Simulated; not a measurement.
# I(V) of Al(111) + 1 layer Pd(111) / 5.0 Å vacuum / Al(111)

What do a few layers of another metal do to the tunnel current? Case: Al(111) + 1 layer Pd(111) / 5.0 Å vacuum / Al(111).

Calculated with an electronic-structure code; plane-wave DFT, PBE, PAW files; density and current solved under bias between two reservoirs (Landauer), atoms on ideal sites; PAW set soft_1, in the first sound run; inputs show where later runs differ.

## 1. The starting structure

The cell holds 23 atoms: 22 Al and 1 Pd. Cell: a = 2.862 Å, b = 2.862 Å, c = 67.947 Å, α = 90.0°, β = 90.0°, γ = 120.0°. It derives from Al and Pd. Regions: left lead, 12 atoms (11 Al and 1 Pd); right lead, 11 atoms (11 Al). Vacuum lies along c.

## 2. The bias sweep

The density is solved on a 8×8 mesh with one point along the slab's normal, since vacuum closes the cell; the transmission takes a finer 18×18 mesh, because tunnelling weighs small parts of the zone. The current is taken at 300 K, and the energy step of 0.036 eV resolves that Fermi function; the density is filled with the wider smearing of 0.1 eV, which the coarser mesh needs. The outer part of each lead acts as a reservoir. Both signs of the bias are run because the two electrodes differ.

input.yaml reads:

```yaml
crystal:
  lattice:
    - [2.862347037, 0.0, 0.0]
    - [-1.4311735185, 2.4788652485, 0.0]
    - [0.0, 0.0, 67.9473313164]
  atoms:
    - { symbol: Al, position: [0.0, 0.0, 0.1030209703] }
    - { symbol: Al, position: [0.3333333333, 0.6666666667, 0.1374166783] }
    - { symbol: Al, position: [0.6666666667, 0.3333333333, 0.1718123863] }
    - { symbol: Al, position: [0.0, 0.0, 0.2062080944] }
    - { symbol: Al, position: [0.3333333333, 0.6666666667, 0.2406038024] }
    - { symbol: Al, position: [0.6666666667, 0.3333333333, 0.2749995104] }
    - { symbol: Al, position: [0.0, 0.0, 0.3093952184] }
    - { symbol: Al, position: [0.3333333333, 0.6666666667, 0.3437909265] }
    - { symbol: Al, position: [0.6666666667, 0.3333333333, 0.3781866345] }
    - { symbol: Al, position: [0.0, 0.0, 0.4125823425] }
    - { symbol: Al, position: [0.3333333333, 0.6666666667, 0.4469780505] }
    - { symbol: Pd, position: [0.6666666667, 0.3333333333, 0.4794355421] }
    - { symbol: Al, position: [0.3333333333, 0.6666666667, 0.5530219495] }
    - { symbol: Al, position: [0.6666666667, 0.3333333333, 0.5874176575] }
    - { symbol: Al, position: [0.0, 0.0, 0.6218133655] }
    - { symbol: Al, position: [0.3333333333, 0.6666666667, 0.6562090735] }
    - { symbol: Al, position: [0.6666666667, 0.3333333333, 0.6906047816] }
    - { symbol: Al, position: [0.0, 0.0, 0.7250004896] }
    - { symbol: Al, position: [0.3333333333, 0.6666666667, 0.7593961976] }
    - { symbol: Al, position: [0.6666666667, 0.3333333333, 0.7937919056] }
    - { symbol: Al, position: [0.0, 0.0, 0.8281876137] }
    - { symbol: Al, position: [0.3333333333, 0.6666666667, 0.8625833217] }
    - { symbol: Al, position: [0.6666666667, 0.3333333333, 0.8969790297] }
kpoints:
  mp_grid: { grid: [8, 8, 1] }
hamiltonian:
  xc: pbe
  pseudopotentials: { kind: paw, paw: { folder: soft_1 } }
scf:
  occupations: { method: fermi_dirac, width: 0.1 }
  max_iter: 80
output:
  current_voltage:
    leads: [[4, 5], [16, 17]]
    bias: [0.5, -0.5, 1.0, -1.0]
    kmesh: [18, 18]
    de: 0.036
    electrode_ends: [11, 12]
  write_potential: true
  write_density: true
  volumetric_format: npy
  elf: true
```

Launch:

```bash
$ dft run input.yaml --threads 4 --pin off --max-ram 15360MiB --backend cpu --events-out ev --progress --plain --runs-dir out
```

Numbers of over 12 decimals in the logs are rounded to 6 here.

What it wrote:

```text
Engine: dft, aarch64-unknown-linux-gnu
Pseudopotentials: kind: paw
Pseudopotential: Al, paw, valence charge 3, recommended cutoff 420 eV (normal), soft_1/Al.paw
Pseudopotential: Pd, paw, valence charge 18, recommended cutoff 420 eV (normal), soft_1/Pd.paw
Functional definition: PBE
  parameter kappa = 0.804
  parameter beta = 0.066725
  exchange = pbe_x(kappa = kappa, mu = beta*pi^2/3)
  correlation = pbe_c(beta = beta)
Crystal: 23 atoms, lattice volume = 482.112 Å³
Basis set: ecut = 420 eV, 9467 PW (Γ)
Bands: 65, of which v1, the nominal top of the filled ones, is band 42 counted from 1 (41 counted from 0)
Symmetry: 6 space group operations
Space group: P3m1 (ITA 156), of the structure as read, at distance tolerance 7.8e-5 Å
k-points: 10 of 64 (time reversal used)
Non-local potential: Al, projectors of the file, l = 0: 2, l = 1: 2, l = 2: 1
Non-local potential: Pd, projectors of the file, l = 0: 2, l = 1: 2, l = 2: 2, l = 3: 1
PAW form: soft (Blöchl's): semilocal exchange-correlation on the pseudo side does not see the compensation charge
PAW one-centre angular grid: Al, 110 points (default); XC on 64 Gauss nodes
PAW one-centre angular grid: Pd, 590 points (default); XC on 64 Gauss nodes
Initial wavefunctions: pseudopotential atomic-orbital guess
Functional: x = pbe(κ = 0.804, μ = 0.219515), c = pbe(β = 0.066725)
SCF iter   1: F=—  HF=-18811.784951 eV  |F-HF|=—  |Δ(HF+E_count)|=         —  Δρ=1.59e-1  dr2=3.18e3  ethr=3.10e-3  ⟨swp⟩=12.2  Hψ=4150  notcnv=0  defer=12
preconditioner: auto → LDOS  [metal: Δε(μ)=0.084 eV  Ē_g=6.892 eV  σ=0.100 eV  W_gap=0.20  n_scr=44 (ndim 8)  ℏωp=14.7 eV  f_vac=0.146  D(μ)=10.87/eV (n_scr^D=42)  β→1.0]
SCF iter   2: F=—  HF=-18805.101111 eV  |F-HF|=—  |Δ(HF+E_count)|=    6.68e0  Δρ=7.30e-2  dr2=1.01e2  ethr=3.10e-3  ⟨swp⟩=7.7  Hψ=2774  notcnv=0  defer=58
SCF iter   3: F=—  HF=-18798.568497 eV  |F-HF|=—  |Δ(HF+E_count)|=    6.53e0  Δρ=2.14e-2  dr2=5.63e1  ethr=3.10e-3  ⟨swp⟩=6.2  Hψ=2000  notcnv=0  defer=66
SCF iter   4: F=—  HF=-18797.805263 eV  |F-HF|=—  |Δ(HF+E_count)|=   7.63e-1  Δρ=1.66e-2  dr2=3.01e1  ethr=3.10e-3  ⟨swp⟩=3.1  Hψ=1388  notcnv=0  defer=71
SCF iter   5: F=—  HF=-18797.395343 eV  |F-HF|=—  |Δ(HF+E_count)|=   4.10e-1  Δρ=1.04e-2  dr2=1.26e1  ethr=3.10e-3  ⟨swp⟩=2.8  Hψ=697  notcnv=0  defer=73
SCF iter   6: F=—  HF=-18797.193178 eV  |F-HF|=—  |Δ(HF+E_count)|=   2.02e-1  Δρ=2.13e-3  dr2=1.04e0  ethr=3.10e-3  ⟨swp⟩=2.8  Hψ=904  notcnv=0  defer=72
SCF iter   7: F=—  HF=-18797.177395 eV  |F-HF|=—  |Δ(HF+E_count)|=   1.58e-2  Δρ=6.52e-4  dr2=9.32e-2  ethr=1.24e-3  ⟨swp⟩=1.8  Hψ=693  notcnv=0  defer=73
SCF iter   8: F=—  HF=-18797.176679 eV  |F-HF|=—  |Δ(HF+E_count)|=   7.17e-4  Δρ=7.16e-4  dr2=1.03e-2  ethr=1.11e-4  ⟨swp⟩=1.9  Hψ=703  notcnv=0  defer=73
SCF iter   9: F=—  HF=-18797.176288 eV  |F-HF|=—  |Δ(HF+E_count)|=   3.91e-4  Δρ=1.22e-4  dr2=2.01e-3  ethr=1.23e-5  ⟨swp⟩=1.8  Hψ=716  notcnv=0  defer=73
SCF iter  10: F=—  HF=-18797.176253 eV  |F-HF|=—  |Δ(HF+E_count)|=   3.48e-5  Δρ=4.42e-5  dr2=2.48e-5  ethr=2.40e-6  ⟨swp⟩=1.8  Hψ=676  notcnv=0  defer=73
SCF iter  11: F=—  HF=-18797.176298 eV  |F-HF|=—  |Δ(HF+E_count)|=   4.51e-5  Δρ=2.86e-5  dr2=9.24e-5  ethr=2.95e-8  ⟨swp⟩=2.7  Hψ=1204  notcnv=0  defer=73
SCF iter  12: F=—  HF=-18797.176296 eV  |F-HF|=—  |Δ(HF+E_count)|=   1.98e-6  Δρ=1.92e-5  dr2=1.84e-5  ethr=2.95e-8  ⟨swp⟩=2.0  Hψ=782  notcnv=0  defer=73
SCF iter  13: F=—  HF=-18797.176296 eV  |F-HF|=—  |Δ(HF+E_count)|=   2.96e-7  Δρ=2.67e-6  dr2=5.48e-7  ethr=2.19e-8  ⟨swp⟩=1.0  Hψ=577  notcnv=0  defer=73
SCF iter  14: F=-18797.176296 eV  HF=-18797.176296 eV  |F-HF|=3.12e-8  |Δ(HF+E_count)|=   1.27e-8  Δρ=6.76e-7  dr2=3.19e-8  ethr=1.19e-10  ⟨swp⟩=65.8  Hψ=5212  notcnv=0
SCF 1 converged in 14 iterations: F = -18797.176296 eV  dr2 = 3.19e-8
  greatest PAW one-centre occupation: 0.999 electrons in one spin orbital (limit 2), on the Pd atom at site 11 (counted from 0), in its partial waves of l = 0
bias +0 V, iteration  1: dr2 2.44e-1 eV, mean Fermi level 5.6841 eV
bias +0 V, iteration  2: dr2 2.90e-3 eV, mean Fermi level 5.6826 eV
bias +0 V, iteration  3: dr2 4.62e-5 eV, mean Fermi level 5.6824 eV
bias +0 V, iteration  4: dr2 5.27e-6 eV, mean Fermi level 5.6824 eV
bias +0 V, iteration  5: dr2 8.12e-7 eV, mean Fermi level 5.6823 eV
bias +0 V, iteration  6: dr2 1.10e-7 eV, mean Fermi level 5.6823 eV
bias +0 V, iteration  7: dr2 7.57e-9 eV, mean Fermi level 5.6823 eV
bias +0.5 V, iteration  1: dr2 1.44e2 eV, mean Fermi level 5.6689 eV
bias +0.5 V, iteration  2: dr2 1.54e1 eV, mean Fermi level 5.6686 eV
bias +0.5 V, iteration  3: dr2 6.51e-1 eV, mean Fermi level 5.6728 eV
bias +0.5 V, iteration  4: dr2 9.93e-3 eV, mean Fermi level 5.6763 eV
bias +0.5 V, iteration  5: dr2 1.41e-4 eV, mean Fermi level 5.6763 eV
bias +0.5 V, iteration  6: dr2 2.81e-5 eV, mean Fermi level 5.6762 eV
bias +0.5 V, iteration  7: dr2 1.28e-5 eV, mean Fermi level 5.6761 eV
bias +0.5 V, iteration  8: dr2 8.25e-6 eV, mean Fermi level 5.6762 eV
bias +0.5 V, iteration  9: dr2 1.22e-7 eV, mean Fermi level 5.6761 eV
bias +0.5 V, iteration 10: dr2 1.10e-8 eV, mean Fermi level 5.6761 eV
bias -0.5 V, iteration  1: dr2 3.76e-3 eV, mean Fermi level 5.6878 eV
bias -0.5 V, iteration  2: dr2 4.84e-4 eV, mean Fermi level 5.6901 eV
bias -0.5 V, iteration  3: dr2 2.22e-5 eV, mean Fermi level 5.6915 eV
bias -0.5 V, iteration  4: dr2 2.13e-6 eV, mean Fermi level 5.6917 eV
bias -0.5 V, iteration  5: dr2 7.61e-7 eV, mean Fermi level 5.6918 eV
bias -0.5 V, iteration  6: dr2 1.16e-7 eV, mean Fermi level 5.6918 eV
bias -0.5 V, iteration  7: dr2 1.01e-8 eV, mean Fermi level 5.6918 eV
bias +1 V, iteration  1: dr2 1.48e-2 eV, mean Fermi level 5.6623 eV
bias +1 V, iteration  2: dr2 2.08e-3 eV, mean Fermi level 5.6670 eV
bias +1 V, iteration  3: dr2 6.25e-5 eV, mean Fermi level 5.6691 eV
bias +1 V, iteration  4: dr2 1.97e-5 eV, mean Fermi level 5.6700 eV
bias +1 V, iteration  5: dr2 7.24e-6 eV, mean Fermi level 5.6701 eV
bias +1 V, iteration  6: dr2 7.77e-7 eV, mean Fermi level 5.6701 eV
bias +1 V, iteration  7: dr2 7.58e-8 eV, mean Fermi level 5.6701 eV
bias -1 V, iteration  1: dr2 1.99e-2 eV, mean Fermi level 5.6938 eV
bias -1 V, iteration  2: dr2 2.75e-3 eV, mean Fermi level 5.6974 eV
bias -1 V, iteration  3: dr2 2.88e-4 eV, mean Fermi level 5.6992 eV
bias -1 V, iteration  4: dr2 2.89e-5 eV, mean Fermi level 5.6996 eV
bias -1 V, iteration  5: dr2 9.26e-6 eV, mean Fermi level 5.7000 eV
bias -1 V, iteration  6: dr2 2.11e-6 eV, mean Fermi level 5.7001 eV
bias -1 V, iteration  7: dr2 5.35e-8 eV, mean Fermi level 5.7001 eV
transmission: 126 of 1184 steps passed
transmission: 238 of 1184 steps passed
[...]
transmission: 1184 of 1184 steps passed
WARN: The output density's exchange-correlation potential varies sharply where the density is thin. Do not read a vacuum level from v_tot or v_xc, or from such a field of the output density. On a cell that repeats whose density bears no net charge and no dipole along the vacuum's axis use v_es (v_loc + v_h of the components); under efield.dipole_correction with no amplitude use v_es + v_field, which holds any externa [...]
SCF converged after 14 iterations
Free energy (F): -18797.176296 eV
Harris-Foulkes:  -18797.176296 eV  (|F-HF|=3.12e-8)
Internal energy: -18796.833618 eV  (E = F + TS)
E sigma→0 (E₀):  -18797.004957 eV
Entropy (-TS):   -0.342678 eV (-14.899 meV/atom)
Fermi energy:    5.677861 eV
--- Per-component energies (eV) ---
  E_band       = -294.910469
  E_kinetic    = 936.272176
  E_local      = -70245.541507  (includes V_loc(G=0)·N_el)
  E_nonlocal   = 590.583827
  E_hartree    = 34868.970885
  E_xc         = -962.344984
  E_vxc        = -809.727929  (∫ρ·V_xc dr)
  E_paw        = -14138.036390  (= ΣΔE_a)
  E_vpaw       = -504.494293  (= ΣTr[D̂ρ^β])
  E_aug_tail   = 0.000190  (compensation charges beyond the density's cutoff)
  E_ewald      = 30153.262184
  E_smearing   = -0.342678  (= −TS)
  E_closure    = 0.000000  (closes the sum)
  Σ components = -18797.176296   (vs F -18797.176296, Δ=0.00e0)
--- Band table (eV; the first three rows and the last of 10) ---
  k-point 0: bands = [... 38 lower, 5.3411, 5.6691, 6.5991, 6.8324, 7.8565, 8.0747, 9.0069, 9.1192, ... 19 higher]
  k-point 1: bands = [... 38 lower, 5.7034, 6.1271, 6.9546, 7.2289, 8.1919, 8.4326, 9.3303, 9.4707, ... 19 higher]
  k-point 2: bands = [... 38 lower, 6.6085, 7.0005, 7.4604, 7.6004, 7.8924, 7.9911, 8.1760, 8.2079, ... 19 higher]
  k-point 9: bands = [... 38 lower, 4.4763, 4.5936, 4.6057, 4.6439, 4.7722, 4.8458, 4.8624, 5.0587, ... 19 higher]
--- Current–voltage curve ---
  leads      : [4, 5] from 7.00 to 30.37 and [16, 17] from 37.58 to 60.95 Å, reservoirs outside 21.87 and 46.07
  electrodes : end at 32.58 and 37.58 Å
  density    : 100 bands, filled at a thermal energy of 1.000e-1 eV; current at 300 K
  bias (V)   current (A)   every other point   every other energy   edges, levels   drop (V)   electrons moved   misfit (meV)   iterations
        +0      0.0000e0            0.0000e0             0.0000e0        0.0000e0     +0.000            0.00e0           17.9   7
      +0.5     2.5323e-6           2.5764e-6            2.5323e-6      4.1301e-10     +0.484           8.14e-3           17.9   10
      -0.5    -2.8303e-6          -2.8122e-6           -2.8308e-6      2.3700e-11     -0.482          -8.04e-3           18.7   7
        +1     4.7196e-6           4.7252e-6            4.7194e-6      8.3048e-10     +0.971           1.63e-2           18.0   7
        -1    -5.8259e-6          -5.7492e-6           -5.8291e-6      1.2218e-11     -0.964          -1.61e-2           19.6   7
  At 0 V the conductance is 5.3889e-6 S, 7.5950e13 S/m².
```

Wall time 4.5 min (4 threads of Arm Neoverse V1, shared host); peak memory 1.5 GiB; 16 min of CPU time.

Numbers from this step:

- free energy: -18797.1763 eV
- energy at zero smearing: -18797.0050 eV
- Fermi energy: 5.678 eV
- conductance at 0 V: 7.60e13 S/m²
- conductance at 0 V per cell: 0.06955 G₀
- current at 0.5 V: 2.53e-6 A
- voltage drop at 0.5 V: 0.4845 V
- current at -0.5 V: -2.83e-6 A
- voltage drop at -0.5 V: -0.4817 V
- current at 1 V: 4.72e-6 A
- voltage drop at 1 V: 0.9710 V
- current at -1 V: -5.83e-6 A
- voltage drop at -1 V: -0.9636 V
- cell area: 7.095 Å²
- I/V at the lowest positive bias, per cell: 0.06537 G₀

Cell area 7.095 Å². Table of current through one cell, I by bias:

| bias (V) | current through one cell, I (μA) |
| --- | --- |
| -1.000 | -5.83 |
| -0.500 | -2.83 |
| 0.000 | 0 |
| 0.500 | 2.53 |
| 1.000 | 4.72 |

Curves for up to five of the biases; the window between the two Fermi levels is ±V/2. The transmission per spin, zone mean by energy, zero at the mean Fermi level; read off at these points:

```
energy (eV)     0 V   0.5 V  -0.5 V     1 V    -1 V
     -0.792       -       -       -  0.0308  0.0400
     -0.720       -       -       -  0.0236  0.0430
     -0.648       -       -       -  0.0282  0.0460
     -0.612       -       -       -  0.0295  0.0477
     -0.540       -  0.0395  0.0480  0.0320  0.0510
     -0.468       -  0.0469  0.0538  0.0352  0.0544
     -0.396       -  0.0445  0.0547  0.0373  0.0583
     -0.360       -  0.0462  0.0560  0.0396  0.0600
     -0.288  0.0548  0.0497  0.0598  0.0427  0.0631
     -0.216  0.0579  0.0547  0.0631  0.0501  0.0697
     -0.144  0.0612  0.0569  0.0672  0.0533  0.0692
     -0.108  0.0637  0.0609  0.0683  0.0549  0.0705
     -0.036  0.0668  0.0625  0.0707  0.0583  0.0766
      0.000  0.0689  0.0644  0.0721  0.0598  0.0772
      0.036  0.0725  0.0663  0.0735  0.0615  0.0765
      0.108  0.0776  0.0703  0.0768  0.0655  0.0786
      0.144  0.0765  0.0724  0.0784  0.0680  0.0842
      0.216  0.0803  0.0767  0.0816  0.0722  0.0829
      0.288  0.0840  0.0810  0.0852  0.0763  0.0851
      0.360       -  0.0856  0.0969  0.0805  0.0879
      0.396       -  0.0870  0.0898  0.0826  0.0893
      0.468       -  0.0917  0.0941  0.0871  0.0922
      0.540       -  0.0949   0.101  0.0921  0.0954
      0.612       -       -       -  0.0965  0.0993
      0.648       -       -       -   0.103  0.0992
      0.720       -       -       -   0.103   0.102
      0.792       -       -       -   0.107   0.106
```

Open channels of the leads at 0 V, zone mean against energy, zero at the Fermi level:

```csv
energy (eV),channels left,channels right
-0.288,1.24,1.24
-0.252,1.28,1.28
-0.216,1.28,1.28
-0.180,1.32,1.32
-0.144,1.35,1.35
-0.108,1.32,1.32
-0.072,1.32,1.32
-0.036,1.30,1.30
0.000,1.34,1.34
0.036,1.37,1.37
0.072,1.37,1.37
0.108,1.37,1.37
0.144,1.37,1.37
0.180,1.30,1.30
0.216,1.37,1.37
0.252,1.37,1.37
0.288,1.43,1.43
```

The Hartree potential energy less that at 0 V, planar mean by z:

```csv
z (Å),0.5 V (eV),-0.5 V (eV),1 V (eV),-1 V (eV)
5,0.221,-0.232,0.440,-0.460
10,0.245,-0.238,0.488,-0.479
15,0.241,-0.239,0.481,-0.478
20,0.238,-0.228,0.476,-0.457
25,0.237,-0.231,0.475,-0.465
30,0.239,-0.235,0.479,-0.469
35,0.00242,0.00601,0.0129,0.00967
40,-0.248,0.251,-0.498,0.501
45,-0.247,0.251,-0.496,0.500
50,-0.247,0.253,-0.496,0.504
55,-0.257,0.256,-0.512,0.510
60,-0.254,0.259,-0.508,0.517
65,-0.164,0.137,-0.326,0.281
```

ELF in the ca plane at fractional y = 0.333, with atoms of Al and Pd within 0.2 Å of it. It is the smooth field of the valence electrons, not physical close to the nuclei.

Ten even steps from '0' (0.01) to '9' (0.75), each cell a mean:
```
88777534777887655677753455542100002478987777
77786111488877533466643543452100001367887677
77885061388776433456643542353100001357876676
88786211587887543567653554552100001368887677
88777655777887655677754355542100002479987677
77666788766777777877664323321100002589987667
66666787666667788876554322221100002689976666
77767788766777777877664333321100002589987667
```
Columns run along c (16.0 Å, from fractional 0.35 to 0.58 of the cell), rows up along a (2.9 Å). Atoms in or near the plane, at fractional coordinates: Al at (0.38, 0.67), Pd at (0.48, 0.67).

Valence density in the ca plane at fractional y = 0.333, with atoms of Al and Pd within 0.2 Å of it. It is the smooth field of the valence electrons, not physical close to the nuclei.

Ten steps, logarithmic in the rise over the least value, from '0' (0 e/Å³) to '9' (15 e/Å³), each cell a mean:
```
11111111111111111111112367641000000001111111
11111101111111111111112589862000000001111111
11111000111111111111113699963100000001111111
11111101111111111111112589852000000001111111
11111111111111111111112356531000000001111111
11111111111111111111111223210000000011111111
11111111111111111111111112110000000011111111
11111111111111111111111223321000000011111111
```
Columns run along c (16.0 Å, from fractional 0.35 to 0.58 of the cell), rows up along a (2.9 Å). Atoms in or near the plane, at fractional coordinates: Al at (0.38, 0.67), Pd at (0.48, 0.67).

Electrostatic potential energy in the ca plane at fractional y = 0.333, with atoms of Al and Pd within 0.2 Å of it. With pseudopotentials it is smooth inside the atoms' cores, unlike the true potential.

Values in eV, 5 rows by 16 columns, each cell a mean:
```
  4  -1  -7   1   4   6   5   4  -8 -29   5  10   9   6   3   2
  6  -3   7  -1   6   7   7   6 -18 -37  -1  10  10   8   6  -1
  4  -1  -7   1   4   6   5   4  -8 -29   5  10   9   6   4   2
 -3   5   2   5  -5   1  -1  -3   6   3   9  10   9   3  -5   5
 -3   5   2   5  -5   1  -1  -3   6   3   9  10   9   3  -5   5
```
Columns run along c (16.0 Å, from fractional 0.35 to 0.58 of the cell; values clipped at the 3rd and 97th percentile), rows up along a (2.9 Å). Atoms in or near the plane, at fractional coordinates: Al at (0.38, 0.67), Pd at (0.48, 0.67).

The biased cycles converged, and the potential of a lead differs from one period to the next by at most 20 meV, within some hundredths of an eV as wanted.

By hand: at 1 V the transmission averages 0.0603 per spin between −V/2 and V/2, so I ≈ G0 T V = 7.748×10⁻⁵ S × 0.0603 × 1 V = 4.7e-6 A, against 4.7e-6 A from the program's sum.

## 3. Slope of the curve

This step: plane-wave DFT, PBE, PAW files; density and current solved under bias between two reservoirs (Landauer), differences of the sweep; PAW set soft_1.

Table of dI/dV by differences by bias:

```
bias (V)  dI/dV by differences (G0 a cell)
  -0.750                            0.0773
  -0.250                            0.0731
   0.250                            0.0654
   0.750                            0.0565
```

Rectification, by row:

```csv
|V| (V),I(+V) / |I(-V)|
0.5,0.8947
1,0.8101
```

(Part 1 of 2 ends here.)

[Logs are printed without paths, hosts, clocks, repeated set-up lines and the standing remarks that a program may print on its own settings, such as how far it seeks lower states.]

[Hosts, paths, dates, database ids (printed as entryN), source tags and the programs' standing remarks are cut or masked in the printed files.]
